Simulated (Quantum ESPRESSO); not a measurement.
# Carriers in Sc2AsP (invented, CuAu-ordered zincblende type), part 2 of 6

How do electrons and holes move in Sc2AsP (invented, CuAu-ordered zincblende type)? Find the band edges, their curvature and the transport coefficients against doping.

Quantum ESPRESSO 7.5; DFT PBEsol, scalar-relativistic, plane waves, GBRV ultrasoft pseudopotentials.

So far, gap on the ground-state mesh (eV): step 2 (a first look on a coarse mesh) 1.59.

**3. Relaxing the structure**

Band edges move by tens of meV for each per cent of volume, so cell and ions are relaxed before anything is read from the bands.

relax.in reads:

```
 &control
    calculation='vc-relax',
    prefix='x',
    outdir='./tmp',
    pseudo_dir='./pseudo',
    tprnfor=.true.,
    tstress=.true.,
    forc_conv_thr=2.0d-05,
    etot_conv_thr=1.0d-07,
    nstep=40,
 /
 &system
    ibrav=0,
    nat=4,
    ntyp=3,
    ecutwfc=40.0,
    ecutrho=240.0,
    occupations='fixed',
    nbnd=18,
 /
 &electrons
    conv_thr=1.0d-11,
    mixing_beta=0.7,
    electron_maxstep=100,
 /
 &ions
 /
 &cell
    press_conv_thr=0.1,
 /
ATOMIC_SPECIES
 P      30.9738  P.upf
 As     74.9216  As.upf
 Sc     44.9559  Sc.upf
CELL_PARAMETERS angstrom
     4.670360000    0.000000000    0.000000000
     0.000000000    4.670360000    0.000000000
     0.000000000    0.000000000    6.604890000
ATOMIC_POSITIONS crystal
 P      0.000000000   0.000000000   0.000000000
 As     0.500000000   0.500000000   0.500000000
 Sc     0.000000000   0.500000000   0.250000000
 Sc     0.500000000   0.000000000   0.750000000
K_POINTS automatic
 6 6 4 0 0 0
```

Launch:

```bash
$ OMP_NUM_THREADS=1 mpirun -n 4 pw.x -nk 4 -in relax.in > relax.out
```

The log of the run:

```text
[banner, memory and clock lines left out]
Program PWSCF v.7.5

     Message from routine setup:
     using ibrav=0 with symmetry is DISCOURAGED, use correct ibrav instead

     G-vector sticks info

     bravais-lattice index     =            0
     lattice parameter (alat)  =       8.8257  a.u.
     unit-cell volume          =     972.2163 (a.u.)^3
     number of atoms/cell      =            4
     number of atomic types    =            3
     number of electrons       =        32.00
     number of Kohn-Sham states=           18
     kinetic-energy cutoff     =      40.0000  Ry
     charge density cutoff     =     240.0000  Ry
     scf convergence threshold =      1.0E-11
     mixing beta               =       0.7000
     number of iterations used =            8  plain     mixing
     energy convergence thresh.=      1.0E-07
     force convergence thresh. =      2.0E-05
     press convergence thresh. =      1.0E-01
     Exchange-correlation= SLA  PW   PSX  PSC
                           (   1   4  10   8   0   0   0)
     nstep                     =           40

     celldm(1)=   8.825701  celldm(2)=   0.000000  celldm(3)=   0.000000
     celldm(4)=   0.000000  celldm(5)=   0.000000  celldm(6)=   0.000000

     crystal axes: (cart. coord. in units of alat)
               a(1) = (   1.000000   0.000000   0.000000 )
               a(2) = (   0.000000   1.000000   0.000000 )
               a(3) = (   0.000000   0.000000   1.414214 )

     reciprocal axes: (cart. coord. in units 2 pi/alat)
               b(1) = (  1.000000  0.000000  0.000000 )
               b(2) = (  0.000000  1.000000  0.000000 )
               b(3) = (  0.000000  0.000000  0.707106 )

     PseudoPot. # 1 for P  read from file:
     ./pseudo/P.upf
     Pseudo is Ultrasoft + core correction, Zval =  5.0
     Using radial grid of  903 points,  6 beta functions with:
                l(1) =   0
                l(2) =   0
                l(3) =   1
                l(4) =   1
                l(5) =   2
                l(6) =   2
     Q(r) pseudized with  8 coefficients,  rinner =    1.300   1.300   1.300
                                                       1.300   1.300

     PseudoPot. # 2 for As read from file:
     ./pseudo/As.upf
     Pseudo is Ultrasoft + core correction, Zval =  5.0
     Using radial grid of  875 points,  6 beta functions with:
                l(1) =   0
                l(2) =   0
                l(3) =   1
                l(4) =   1
                l(5) =   2
                l(6) =   2
     Q(r) pseudized with  8 coefficients,  rinner =    1.300   1.300   1.300
                                                       1.300   1.300

     PseudoPot. # 3 for Sc read from file:
     ./pseudo/Sc.upf
     Pseudo is Ultrasoft + core correction, Zval = 11.0
     Using radial grid of  849 points,  6 beta functions with:
                l(1) =   0
                l(2) =   0
                l(3) =   1
                l(4) =   1
[...]
Q(r) pseudized with  6 coefficients,  rinner =    1.200   1.200   1.200
                                                       1.200   1.200

     atomic species   valence    mass     pseudopotential
     P                 5.00    30.97380     P ( 1.00)
     As                5.00    74.92160     As( 1.00)
     Sc               11.00    44.95590     Sc( 1.00)

      8 Sym. Ops. (no inversion) found

   Cartesian axes

     site n.     atom                  positions (alat units)
         1        P      tau(   1) = (   0.0000000   0.0000000   0.0000000  )
         2        As     tau(   2) = (   0.5000000   0.5000000   0.7071072  )
         3        Sc     tau(   3) = (   0.0000000   0.5000000   0.3535536  )
         4        Sc     tau(   4) = (   0.5000000   0.0000000   1.0606607  )

     number of k points=    30
                       cart. coord. in units 2pi/alat
        k(    1) = (   0.0000000   0.0000000   0.0000000), wk =   0.0138889
        k(    2) = (   0.0000000   0.0000000   0.1767766), wk =   0.0277778
        k(    3) = (   0.0000000   0.0000000  -0.3535532), wk =   0.0138889
        k(    4) = (   0.0000000   0.1666667   0.0000000), wk =   0.0555556
        k(    5) = (   0.0000000   0.1666667   0.1767766), wk =   0.1111111
        k(    6) = (   0.0000000   0.1666667  -0.3535532), wk =   0.0555556
        k(    7) = (   0.0000000   0.3333333   0.0000000), wk =   0.0555556
        k(    8) = (   0.0000000   0.3333333   0.1767766), wk =   0.1111111
        k(    9) = (   0.0000000   0.3333333  -0.3535532), wk =   0.0555556
        k(   10) = (   0.0000000  -0.5000000   0.0000000), wk =   0.0277778
        k(   11) = (   0.0000000  -0.5000000   0.1767766), wk =   0.0555556
        k(   12) = (   0.0000000  -0.5000000  -0.3535532), wk =   0.0277778
        k(   13) = (   0.1666667   0.1666667   0.0000000), wk =   0.0555556
        k(   14) = (   0.1666667   0.1666667   0.1767766), wk =   0.1111111
        k(   15) = (   0.1666667   0.1666667  -0.3535532), wk =   0.0555556
        k(   16) = (   0.1666667   0.3333333   0.0000000), wk =   0.1111111
[...]
Dense  grid:    61117 G-vectors     FFT dimensions: (  45,  45,  64)

     Smooth grid:    33199 G-vectors     FFT dimensions: (  36,  36,  54)

     Check: negative core charge=   -0.000002

     Initial potential from superposition of free atoms

     starting charge      31.9951, renormalised to      32.0000
     Starting wfcs are   34 randomized atomic wfcs

     per-process dynamical memory:    59.5 Mb

     Self-consistent Calculation

     iteration #  1     ecut=    40.00 Ry     beta= 0.70
     Davidson diagonalization with overlap
     ethr =  1.00E-02,  avg # of iterations =  2.0

     total energy              =    -243.77924523 Ry
     estimated scf accuracy    <       0.57727983 Ry

     iteration #  2     ecut=    40.00 Ry     beta= 0.70
     Davidson diagonalization with overlap
     ethr =  1.80E-03,  avg # of iterations =  6.5

     total energy              =    -243.26636055 Ry
     estimated scf accuracy    <       4.64761011 Ry

     iteration #  3     ecut=    40.00 Ry     beta= 0.70
     Davidson diagonalization with overlap
     ethr =  1.80E-03,  avg # of iterations =  4.8

     total energy              =    -244.07884409 Ry
     estimated scf accuracy    <       0.06724773 Ry

     iteration #  4     ecut=    40.00 Ry     beta= 0.70
     Davidson diagonalization with overlap
     ethr =  2.10E-04,  avg # of iterations =  2.2

     total energy              =    -244.07237636 Ry
     estimated scf accuracy    <       0.03444730 Ry

     iteration #  5     ecut=    40.00 Ry     beta= 0.70
[...]
1        P      tau(   1) = (   0.0000000   0.0000000   0.0000000  )
         2        As     tau(   2) = (   0.4516289   0.4516289   0.6347276  )
         3        Sc     tau(   3) = (  -0.0000000   0.4516289   0.3049049  )
         4        Sc     tau(   4) = (   0.4516289  -0.0000000   0.9645503  )

     number of k points=    30
                       cart. coord. in units 2pi/alat
[...]
k(   23) = (   0.3690345   0.3690345   0.1969349), wk =   0.1111111
        k(   24) = (   0.3690345   0.3690345  -0.3938698), wk =   0.0555556
        k(   25) = (   0.3690345  -0.5535518   0.0000000), wk =   0.0555556
        k(   26) = (   0.3690345  -0.5535518   0.1969349), wk =   0.1111111
        k(   27) = (   0.3690345  -0.5535518  -0.3938698), wk =   0.0555556
        k(   28) = (  -0.5535518  -0.5535518   0.0000000), wk =   0.0138889
        k(   29) = (  -0.5535518  -0.5535518   0.1969349), wk =   0.0277778
        k(   30) = (  -0.5535518  -0.5535518  -0.3938698), wk =   0.0138889

     Dense  grid:    44631 G-vectors     FFT dimensions: (  40,  40,  60)

     Smooth grid:    24273 G-vectors     FFT dimensions: (  36,  36,  45)

     Check: negative core charge=   -0.000002

     Initial potential from superposition of free atoms

     starting charge      31.9951, renormalised to      32.0000
     Starting wfcs are   34 randomized atomic wfcs

     per-process dynamical memory:    70.3 Mb

     Self-consistent Calculation

[...]
c_bands:  1 eigenvalues not converged
     c_bands:  1 eigenvalues not converged
[...]
total energy              =    -244.20260315 Ry
[...]
iteration # 20     ecut=    40.00 Ry     beta= 0.70
     Davidson diagonalization with overlap
     ethr =  1.00E-13,  avg # of iterations =  1.0

     total energy              =    -244.20260315 Ry
     estimated scf accuracy    <          1.8E-12 Ry

     iteration # 21     ecut=    40.00 Ry     beta= 0.70
     Davidson diagonalization with overlap
     ethr =  1.00E-13,  avg # of iterations =  1.0

     total energy              =    -244.20260315 Ry
     estimated scf accuracy    <          5.9E-13 Ry

     iteration # 22     ecut=    40.00 Ry     beta= 0.70
     Davidson diagonalization with overlap
     ethr =  1.00E-13,  avg # of iterations =  1.0

     total energy              =    -244.20260315 Ry
     estimated scf accuracy    <          3.2E-13 Ry

     iteration # 23     ecut=    40.00 Ry     beta= 0.70
     Davidson diagonalization with overlap
     ethr =  1.00E-13,  avg # of iterations =  1.0

     total energy              =    -244.20260315 Ry
     estimated scf accuracy    <          2.2E-13 Ry

     iteration # 24     ecut=    40.00 Ry     beta= 0.70
     Davidson diagonalization with overlap
     ethr =  1.00E-13,  avg # of iterations =  1.0

     total energy              =    -244.20260315 Ry
     estimated scf accuracy    <          2.0E-13 Ry

     iteration # 25     ecut=    40.00 Ry     beta= 0.70
     Davidson diagonalization with overlap
     ethr =  1.00E-13,  avg # of iterations =  1.0

     total energy              =    -244.20260315 Ry
     estimated scf accuracy    <          1.6E-13 Ry

     iteration # 26     ecut=    40.00 Ry     beta= 0.70
     Davidson diagonalization with overlap
     ethr =  1.00E-13,  avg # of iterations =  1.0

     total energy              =    -244.20260315 Ry
     estimated scf accuracy    <          1.2E-13 Ry

     iteration # 27     ecut=    40.00 Ry     beta= 0.70
     Davidson diagonalization with overlap
     ethr =  1.00E-13,  avg # of iterations =  1.0

     End of self-consistent calculation

[...]
k = 0.0000 0.0000-0.3939 (  3030 PWs)   bands (ev):

[...]
k = 0.0000 0.1845-0.3939 (  3044 PWs)   bands (ev):

[...]
k = 0.0000 0.3690 0.0000 (  3032 PWs)   bands (ev):

[...]
k = 0.0000 0.3690 0.1969 (  3042 PWs)   bands (ev):

[...]
k = 0.0000 0.3690-0.3939 (  3022 PWs)   bands (ev):

[...]
k =-0.0000-0.5536 0.0000 (  3052 PWs)   bands (ev):

[...]
k =-0.0000-0.5536 0.1969 (  3024 PWs)   bands (ev):

[...]
k =-0.0000-0.5536-0.3939 (  3012 PWs)   bands (ev):

[...]
k = 0.1845 0.1845 0.0000 (  3035 PWs)   bands (ev):

[...]
k = 0.1845 0.1845 0.1969 (  3035 PWs)   bands (ev):

[...]
k = 0.1845 0.1845-0.3939 (  3040 PWs)   bands (ev):

[...]
k = 0.1845 0.3690 0.0000 (  3043 PWs)   bands (ev):

[...]
k = 0.1845 0.3690 0.1969 (  3047 PWs)   bands (ev):

[...]
k = 0.1845 0.3690-0.3939 (  3032 PWs)   bands (ev):

[...]
k = 0.1845-0.5536 0.0000 (  3044 PWs)   bands (ev):

[...]
k = 0.1845-0.5536 0.1969 (  3048 PWs)   bands (ev):

[...]
k = 0.1845-0.5536-0.3939 (  3040 PWs)   bands (ev):

[...]
k = 0.3690 0.3690 0.0000 (  3048 PWs)   bands (ev):

[...]
k = 0.3690 0.3690 0.1969 (  3050 PWs)   bands (ev):

[...]
6.6495   6.8634

          k = 0.3690 0.3690-0.3939 (  3052 PWs)   bands (ev):

[...]
7.0087   7.1868

          k = 0.3690-0.5536 0.0000 (  3056 PWs)   bands (ev):

[...]
6.3800   6.5514

          k = 0.3690-0.5536 0.1969 (  3046 PWs)   bands (ev):

[...]
6.5553   6.7291

          k = 0.3690-0.5536-0.3939 (  3060 PWs)   bands (ev):

   -43.5216 -43.5216 -22.2765 -22.2652 -22.2612 -22.2485 -22.2460 -22.2379
    -3.5393  -3.0033   3.1959   3.3525   3.6732   3.9139   4.6908   4.6946
     6.7039   6.8968

          k =-0.5536-0.5536 0.0000 (  3048 PWs)   bands (ev):

   -43.5214 -43.5214 -22.2852 -22.2631 -22.2585 -22.2506 -22.2506 -22.2354
    -3.4734  -2.9332   2.6698   2.6698   4.8363   4.8363   4.8414   4.8481
     6.2240   6.4138

          k =-0.5536-0.5536 0.1969 (  3064 PWs)   bands (ev):

   -43.5214 -43.5214 -22.2817 -22.2621 -22.2607 -22.2506 -22.2506 -22.2378
    -3.4736  -2.9330   2.8978   2.8978   4.4197   4.4197   4.7432   4.7558
     6.2933   6.4885

          k =-0.5536-0.5536-0.3939 (  3080 PWs)   bands (ev):

   -43.5214 -43.5214 -22.2755 -22.2683 -22.2577 -22.2507 -22.2507 -22.2408
    -3.4738  -2.9328   3.3723   3.3723   3.7732   3.7732   4.6565   4.6739
     6.3521   6.5494

     highest occupied, lowest unoccupied level (ev):     4.8768    6.2240

!    total energy              =    -244.20260315 Ry
     estimated scf accuracy    <          3.6E-14 Ry

     The total energy is the sum of the following terms:
     one-electron contribution =    -103.88224683 Ry
     hartree contribution      =      57.82983422 Ry
     xc contribution           =     -63.55568227 Ry
     ewald contribution        =    -134.59450827 Ry

     convergence has been achieved in  27 iterations

     Forces acting on atoms (cartesian axes, Ry/au):

     atom    1 type  1   force =     0.00000000    0.00000000    0.00000000
     atom    2 type  2   force =     0.00000000    0.00000000    0.00000000
     atom    3 type  3   force =     0.00000000    0.00000000   -0.00000745
     atom    4 type  3   force =     0.00000000    0.00000000    0.00000745

     Total force =     0.000011     Total SCF correction =     0.000000

     Computing stress (Cartesian axis) and pressure

          total   stress  (Ry/bohr**3)                   (kbar)     P=       -0.66
  -0.00000450   0.00000000   0.00000000           -0.66        0.00        0.00
   0.00000000  -0.00000450   0.00000000            0.00       -0.66        0.00
   0.00000000   0.00000000  -0.00000451            0.00        0.00       -0.66

     XML data file, charge density, pseudopotentials, collected wavefunctions
```

Wall time 5.3 min (4 MPI ranks of Arm Neoverse V2, shared host); peak memory 0.15 GiB; 21 min of CPU time.

Step by step (22 of 23):

```csv
step,energy less that of the first step (eV),largest force (eV/Å),volume (Å³)
1,0.0000,0.3720,144.07
2,-0.5019,0.3630,136.35
3,-1.1246,0.3306,125.30
4,-1.6546,0.2235,109.88
5,-1.6878,0.1292,104.16
6,-1.6914,0.1232,105.48
7,-1.6919,0.0969,105.53
8,-1.6923,0.0682,105.53
9,-1.6927,0.0253,105.52
10,-1.6927,0.0001,105.51
11,-1.6927,0.0003,105.51
13,-1.6927,0.0005,105.52
14,-1.6927,0.0005,105.52
15,-1.6927,0.0005,105.52
16,-1.6927,0.0005,105.52
17,-1.6927,0.0004,105.51
18,-1.6928,0.0004,105.51
19,-1.6928,0.0003,105.51
20,-1.6928,0.0001,105.51
21,-1.6928,0.0000,105.51
22,-1.6928,0.0000,105.51
23,-1.6860,0.0002,105.51
```

```csv
"conventional cell, symmetrised",before,after,change
a (Å),4.670,4.219,-9.7 %
b (Å),4.670,4.219,-9.7 %
c (Å),6.605,5.929,-10.2 %
volume (Å³/atom),36.02,26.38,-26.8 %
```

The atoms that moved most (Å, as changes of fractional coordinates times the final cell):

```csv
atom,dx,dy,dz,length
Sc4,0.000,0.000,0.058,0.058
Sc3,0.000,0.000,-0.058,0.058
```

This step gave:

| Item | Value |
| --- | --- |
| free energy | -3322.5457 eV |
| energy per atom | -830.6364 eV |
| volume per atom | 26.38 Å³ |
| pressure | -0.066 GPa |
| gap on the ground-state mesh | 1.347 eV |

The relaxation ends with a largest force of 1.9e-4 eV/Å.

(Continued in part 3 of 6.)

[Launcher and loader lines and one remark on files are left out of these logs.]

[Logs are printed without paths, hosts, clocks, repeated set-up lines and the standing remarks that a program may print on its own settings, such as how far it seeks lower states.]

[Hosts, paths, dates, database ids (printed as entryN), source tags and the programs' standing remarks are cut or masked in the printed files.]
